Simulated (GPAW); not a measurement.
# Work function of 1T-VSSe monolayer at several levels

Aim: the work function of both faces of 1T-VSSe monolayer, and its spread over functionals and bases.

Program: GPAW 26.7.0. Level of theory: GPAW, PAW setups; layer in a repeated cell with vacuum, relaxation of atoms and in-plane cell, in the first sound run; inputs show where later runs differ. Results are calculated unless marked as measured.

Most raw output is cut from this account.

### Step 1. The starting structure

The cell holds 3 atoms: 1 Se, 1 V and 1 S. Cell: a = 3.250 Å, b = 3.250 Å, c = 17.366 Å, α = 90.0°, β = 90.0°, γ = 120.0°. Vacuum lies along c.

### Step 2. Relaxing the atoms

Forces are removed first; all later runs use this geometry.

The input, run.py:

```python
import json
import numpy as np
from ase import Atoms
from ase.filters import FrechetCellFilter
from ase.optimize import BFGS
from gpaw import GPAW, PW

slab = Atoms(
    ['Se', 'V', 'S'],
    positions=[
        [1.62500, 0.93819, 7.00000],
        [0.00000, 0.00000, 8.79543],
        [-0.00000, 1.87639, 10.36609]],
    cell=[[3.25, 0.0, 0.0], [-1.625, 2.81458, 0.0], [0.0, 0.0, 17.3661]],
    pbc=[True, True, True],
    magmoms=[0.0, 1.0, 0.0])

slab.calc = GPAW(mode=PW(600), xc='PBE', kpts={'size': (12, 12, 1), 'gamma': True},
                 occupations={'name': 'fermi-dirac', 'width': 0.05}, nbands='160%',
                 convergence={'density': 1e-05}, maxiter=200,
                 symmetry={'tolerance': 1e-3}, txt='slab.txt')
result = {}
# The in-plane cell is free; stress needs a cell that repeats along all three vectors
path = []
opt = BFGS(FrechetCellFilter(slab, mask=[1, 1, 0, 0, 0, 1]), maxstep=0.2)
opt.attach(lambda: path.append((slab.get_potential_energy(), slab.positions.tolist(), slab.get_forces().tolist())))
result['relaxed'] = bool(opt.run(fmax=0.02, steps=45))
result['path'] = path
result['cell'] = slab.cell.tolist()
print('in-plane lattice', slab.cell.cellpar().round(4)[[0, 1, 5]])
energy = slab.get_potential_energy()
fermi = slab.calc.get_fermi_level()
v = slab.calc.get_electrostatic_potential().mean((0, 1)) - fermi
n = slab.calc.get_pseudo_density().mean((0, 1))
L = slab.cell[2, 2]
z = np.arange(len(v)) * L / len(v)
low, high = slab.positions[:, 2].min(), slab.positions[:, 2].max()
below, above = np.interp([low - 4.8, high + 4.8], z, v)
slopes = [np.interp(x, z, np.gradient(v, z)) for x in (low - 4.8, high + 4.8)]
eps = np.array([[slab.calc.get_eigenvalues(k, s) for k in range(len(slab.calc.get_ibz_k_points()))]
                for s in range(slab.calc.get_number_of_spins())]) - fermi
top, bottom = eps[eps < 0].max(), eps[eps > 0].min()
dipole = slab.get_dipole_moment()[2]
print(f'energy {energy:.4f} eV, Fermi level {fermi:.4f} eV, dipole {dipole:.5f} e A')
print(f'potential 4.8 A off the faces, from the Fermi level: lower {below:.4f} eV, upper {above:.4f} eV')
print(f'slope of the potential there: lower {slopes[0]:.5f}, upper {slopes[1]:.5f} eV/A')
print(f'nearest levels on the mesh: {top:.4f} and {bottom:.4f} eV')
print('magnetic moment', round(slab.get_magnetic_moment(), 3))
result.update(energy=energy, fermi=fermi, dipole=dipole, below=below, above=above, slopes=slopes, edges=[top, bottom],
              z=z.tolist(), v=v.tolist(), n=n.tolist(), positions=slab.positions.tolist(),
              forces=slab.get_forces(apply_constraint=False).tolist(), moments=slab.get_magnetic_moments().tolist())
json.dump(result, open('result.json', 'w'))
```

Run with:

```sh
$ OMP_NUM_THREADS=1 OPENBLAS_NUM_THREADS=1 python run.py
```

Elapsed: 22 min, on 1 thread of Intel Xeon Platinum 8259CL at 2.50GHz (Skylake/Cascade Lake), shared host; peak memory 0.63 GiB.

This step gave:

```
dipole along the normal                    : -0.03591 e·Å
levels nearest the Fermi level on the mesh : -0.1114, 0.03512 eV from the Fermi level
site moments                               : -0.04686, 0.7060, -0.01732 μB
sum of the site moments                    : 0.6418 μB
```

Electrostatic potential energy of an electron (without an applied field's), less the Fermi level, planar mean against z:

z (Å), electrostatic potential energy of an electron (without an applied field's), less the Fermi level, planar mean (eV) and a bar from the least value:
```
      0.0        5.2 ##############################
      0.5        5.2 ##############################
      1.0        5.2 ##############################
      1.5        5.2 ##############################
      2.0        5.1 ##############################
      2.5        5.1 ##############################
      3.0        5.1 ##############################
      3.5        5.1 ##############################
      4.0        5.0 ##############################
      4.5        5.0 ##############################
      5.0        4.9 #############################
      5.5        4.6 #############################
      6.0        3.3 ###########################
      6.5       -2.4 ####################
      7.0      -18.1 
      7.5      -12.9 #######
      8.0       -4.2 ##################
      8.5      -10.5 ##########
      9.0      -12.4 #######
      9.5       -6.1 ###############
     10.0      -14.7 ####
     10.5      -10.0 ##########
     11.0        1.7 #########################
     11.5        4.7 #############################
     12.0        5.3 ##############################
     12.5        5.4 ##############################
     13.0        5.4 ##############################
     13.5        5.4 ##############################
     14.0        5.3 ##############################
     14.5        5.3 ##############################
     15.0        5.3 ##############################
     15.5        5.3 ##############################
     16.0        5.3 ##############################
     16.5        5.2 ##############################
     17.0        5.2 ##############################
```

The pseudo valence density, planar mean by z:

z (Å), pseudo valence density, planar mean (e/Å³) and a bar:
```
        3       0.00 
        4       0.00 
        5       0.00 
        6       0.09 ##
        7       0.29 #######
        8       0.38 #########
        9       1.30 ##############################
       10       0.44 ##########
       11       0.19 ####
       12       0.01 
       13       0.00 
       14       0.00
```

Site moment by atom:

```
atom  site moment (μB)
 Se1            -0.047
  V2             0.706
  S3            -0.017
```

The relaxation lowered the energy of the cell by 0.273 eV (energies extrapolated to zero smearing; the optimiser's log prints free energies). The largest force left on a free atom is 0.0033 eV/Å.

### Step 3. Plane waves, PBE

With the geometry fixed, the planar mean of the potential gives the vacuum level on each side.

This step: GPAW, PAW setups; slab in vacuum (GPAW 26.7.0).

The cell differs from the one that the last finished run ended in (c 17.366 → 17.036 Å).

Edit run.py of step 2 so:

```diff
@@ -3,4 +3,2 @@
 from ase import Atoms
-from ase.filters import FrechetCellFilter
-from ase.optimize import BFGS
 from gpaw import GPAW, PW
@@ -10,22 +8,15 @@
     positions=[
-        [1.62500, 0.93819, 7.00000],
-        [0.00000, 0.00000, 8.79543],
-        [-0.00000, 1.87639, 10.36609]],
-    cell=[[3.25, 0.0, 0.0], [-1.625, 2.81458, 0.0], [0.0, 0.0, 17.3661]],
-    pbc=[True, True, True],
+        [1.64212, 0.94807, 7.00000],
+        [-0.00000, 0.00000, 8.64217],
+        [-0.00000, 1.89616, 10.03632]],
+    cell=[[3.28424, -0.0, 0.0], [-1.64212, 2.84423, 0.0], [0.0, 0.0, 17.0363]],
+    pbc=[True, True, False],
     magmoms=[0.0, 1.0, 0.0])
 
-slab.calc = GPAW(mode=PW(600), xc='PBE', kpts={'size': (12, 12, 1), 'gamma': True},
+slab.calc = GPAW(mode=PW(400), xc='PBE', kpts={'size': (12, 12, 1), 'gamma': True},
                  occupations={'name': 'fermi-dirac', 'width': 0.05}, nbands='160%',
                  convergence={'density': 1e-05}, maxiter=200,
+                 poissonsolver={'dipolelayer': 'xy'},
                  symmetry={'tolerance': 1e-3}, txt='slab.txt')
 result = {}
-# The in-plane cell is free; stress needs a cell that repeats along all three vectors
-path = []
-opt = BFGS(FrechetCellFilter(slab, mask=[1, 1, 0, 0, 0, 1]), maxstep=0.2)
-opt.attach(lambda: path.append((slab.get_potential_energy(), slab.positions.tolist(), slab.get_forces().tolist())))
-result['relaxed'] = bool(opt.run(fmax=0.02, steps=45))
-result['path'] = path
-result['cell'] = slab.cell.tolist()
-print('in-plane lattice', slab.cell.cellpar().round(4)[[0, 1, 5]])
 energy = slab.get_potential_energy()
```

It took 73 s on 1 thread; peak memory 0.23 GiB.

Numbers from this step:

- dipole along the normal: -0.02520 e·Å
- levels nearest the Fermi level on the mesh: -0.1088, 0.03474 eV from the Fermi level
- upper work function: 5.464 eV
- lower work function: 4.974 eV
- site moments: -0.04677, 0.7046, -0.01709 μB
- sum of the site moments: 0.6407 μB

Electrostatic potential energy of an electron (without an applied field's), less the Fermi level, planar mean against z:

```
z (Å)  electrostatic potential energy of an electron (without an applied field's), less the Fermi level, planar mean (eV)
  0.0                                                                                                                5.22
  0.5                                                                                                                4.97
  1.0                                                                                                                4.97
  1.5                                                                                                                4.97
  2.0                                                                                                                4.97
  2.5                                                                                                                4.97
  3.0                                                                                                                4.97
  3.5                                                                                                                4.97
  4.0                                                                                                                4.97
  4.5                                                                                                                4.94
  5.0                                                                                                                4.84
  5.5                                                                                                                4.36
  6.0                                                                                                                2.20
  6.5                                                                                                               -6.45
  7.0                                                                                                               -20.7
  7.5                                                                                                               -8.24
  8.0                                                                                                               -5.06
  8.5                                                                                                               -13.0
  9.0                                                                                                               -9.79
  9.5                                                                                                               -6.99
 10.0                                                                                                               -17.5
 10.5                                                                                                               -4.85
 11.0                                                                                                                3.18
 11.5                                                                                                                5.01
 12.0                                                                                                                5.37
 12.5                                                                                                                5.44
 13.0                                                                                                                5.46
 13.5                                                                                                                5.46
 14.0                                                                                                                5.46
 14.5                                                                                                                5.46
 15.0                                                                                                                5.46
 15.5                                                                                                                5.46
 16.0                                                                                                                5.46
 16.5                                                                                                                5.46
```

Pseudo valence density, planar mean against z:

```
z (Å)  pseudo valence density, planar mean (e/Å³)
    3                                      1.7e-5
    4                                      3.5e-4
    5                                     0.00707
    6                                       0.133
    7                                       0.227
    8                                       0.439
    9                                       0.918
   10                                       0.388
   11                                       0.126
   12                                     0.00543
   13                                      2.2e-4
   14                                      1.0e-5
```

The potential is flat to 1.1e-4 eV/Å where it is read, so the vacuum is wide enough.

### Step 4. Self-consistent run: xc = "revPBE"

The same geometry under revPBE, to see how far the functional moves the levels against the vacuum.

Edit run.py of step 3 so:

```diff
@@ -15,3 +15,3 @@
 
-slab.calc = GPAW(mode=PW(400), xc='PBE', kpts={'size': (12, 12, 1), 'gamma': True},
+slab.calc = GPAW(mode=PW(400), xc='revPBE', kpts={'size': (12, 12, 1), 'gamma': True},
                  occupations={'name': 'fermi-dirac', 'width': 0.05}, nbands='160%',
```

The job ended after 81 s (1 thread; peak memory 0.23 GiB).

Numbers from this step:

| Item | Value |
| --- | --- |
| dipole along the normal | -0.02569 e·Å |
| levels nearest the Fermi level on the mesh | -0.1374, 0.02850 eV from the Fermi level |
| upper work function | 5.359 eV |
| lower work function | 4.860 eV |
| site moments | -0.05355, 0.7507, -0.02261 μB |
| sum of the site moments | 0.6746 μB |

The electrostatic potential energy of an electron (without an applied field's), less the Fermi level, planar mean by z:

```
z (Å)  electrostatic potential energy of an electron (without an applied field's), less the Fermi level, planar mean (eV)
    0                                                                                                                5.11
    1                                                                                                                4.86
    2                                                                                                                4.86
    3                                                                                                                4.86
    4                                                                                                                4.85
    5                                                                                                                4.73
    6                                                                                                                2.11
    7                                                                                                               -20.7
    8                                                                                                               -5.15
    9                                                                                                               -9.88
   10                                                                                                               -17.6
   11                                                                                                                3.09
   12                                                                                                                5.26
   13                                                                                                                5.35
   14                                                                                                                5.36
   15                                                                                                                5.36
   16                                                                                                                5.36
```

The pseudo valence density, planar mean by z:

```
z (Å)  pseudo valence density, planar mean (e/Å³)
 0.00                                     -1.7e-6
 0.43                                     -1.8e-6
 0.85                                     -1.8e-6
 1.28                                     -1.8e-6
 1.92                                      3.0e-6
 2.34                                      5.0e-6
 2.77                                      1.2e-5
 3.19                                      3.5e-5
 3.62                                      1.1e-4
 4.05                                      3.9e-4
 4.47                                     0.00135
 4.90                                     0.00481
 5.54                                      0.0342
 5.96                                       0.118
 6.39                                       0.316
 6.81                                       0.297
 7.24                                       0.376
 7.67                                       0.407
 8.09                                       0.485
 8.73                                        1.55
 9.16                                       0.594
 9.58                                       0.480
10.01                                       0.384
10.43                                       0.380
10.86                                       0.179
11.29                                      0.0512
11.93                                     0.00644
12.35                                     0.00165
12.78                                      4.4e-4
13.20                                      1.2e-4
13.63                                      3.2e-5
14.05                                      8.0e-6
14.48                                           0
14.91                                           0
15.55                                      1.7e-6
15.97                                      1.7e-6
16.40                                      1.7e-6
16.82                                      1.8e-6
```

Site moment by atom:

```
atom  site moment (μB)
 Se1            -0.054
  V2             0.751
  S3            -0.023
```

Force by atom:

```
atom  x (eV/Å)  y (eV/Å)  z (eV/Å)   size
 Se1     0.000     0.000    -0.167  0.167
  V2     0.000     0.000    -0.009  0.009
  S3     0.000     0.000     0.177  0.177
```

The upper face's work function is 5.359 eV, against 5.464 eV in the first plane-wave PBE run at this geometry.

### Step 5. OptPBE vdW: xc = "optPBE-vdW"

The same geometry under optPBE-vdW, to see how far the functional moves the levels against the vacuum (the van der Waals functionals take revPBE setups).

Edit run.py of step 4 so:

```diff
@@ -15,3 +15,3 @@
 
-slab.calc = GPAW(mode=PW(400), xc='revPBE', kpts={'size': (12, 12, 1), 'gamma': True},
+slab.calc = GPAW(mode=PW(400), xc='optPBE-vdW', kpts={'size': (12, 12, 1), 'gamma': True},
                  occupations={'name': 'fermi-dirac', 'width': 0.05}, nbands='160%',
```

The job ended after 1.7 min (1 thread; peak memory 0.35 GiB).

Numbers from this step:

```yaml
dipole_along_the_normal: -0.02539 e·Å
levels_nearest_the_fermi_level_on_the_mesh: -0.09537, 0.03310 eV from the Fermi level
upper_work_function: 5.690 eV
lower_work_function: 5.197 eV
site_moments: -0.04580, 0.7005, -0.01641 μB
sum_of_the_site_moments: 0.6382 μB
```

The upper face's work function is 5.690 eV, against 5.464 eV in the first plane-wave PBE run at this geometry.

(Continued in part 2 of 2.)

[Logs are printed without paths, hosts, clocks, repeated set-up lines and the standing remarks that a program may print on its own settings, such as how far it seeks lower states.]

[Hosts, paths, dates, database ids (printed as entryN), source tags and the programs' standing remarks are cut or masked in the printed files.]
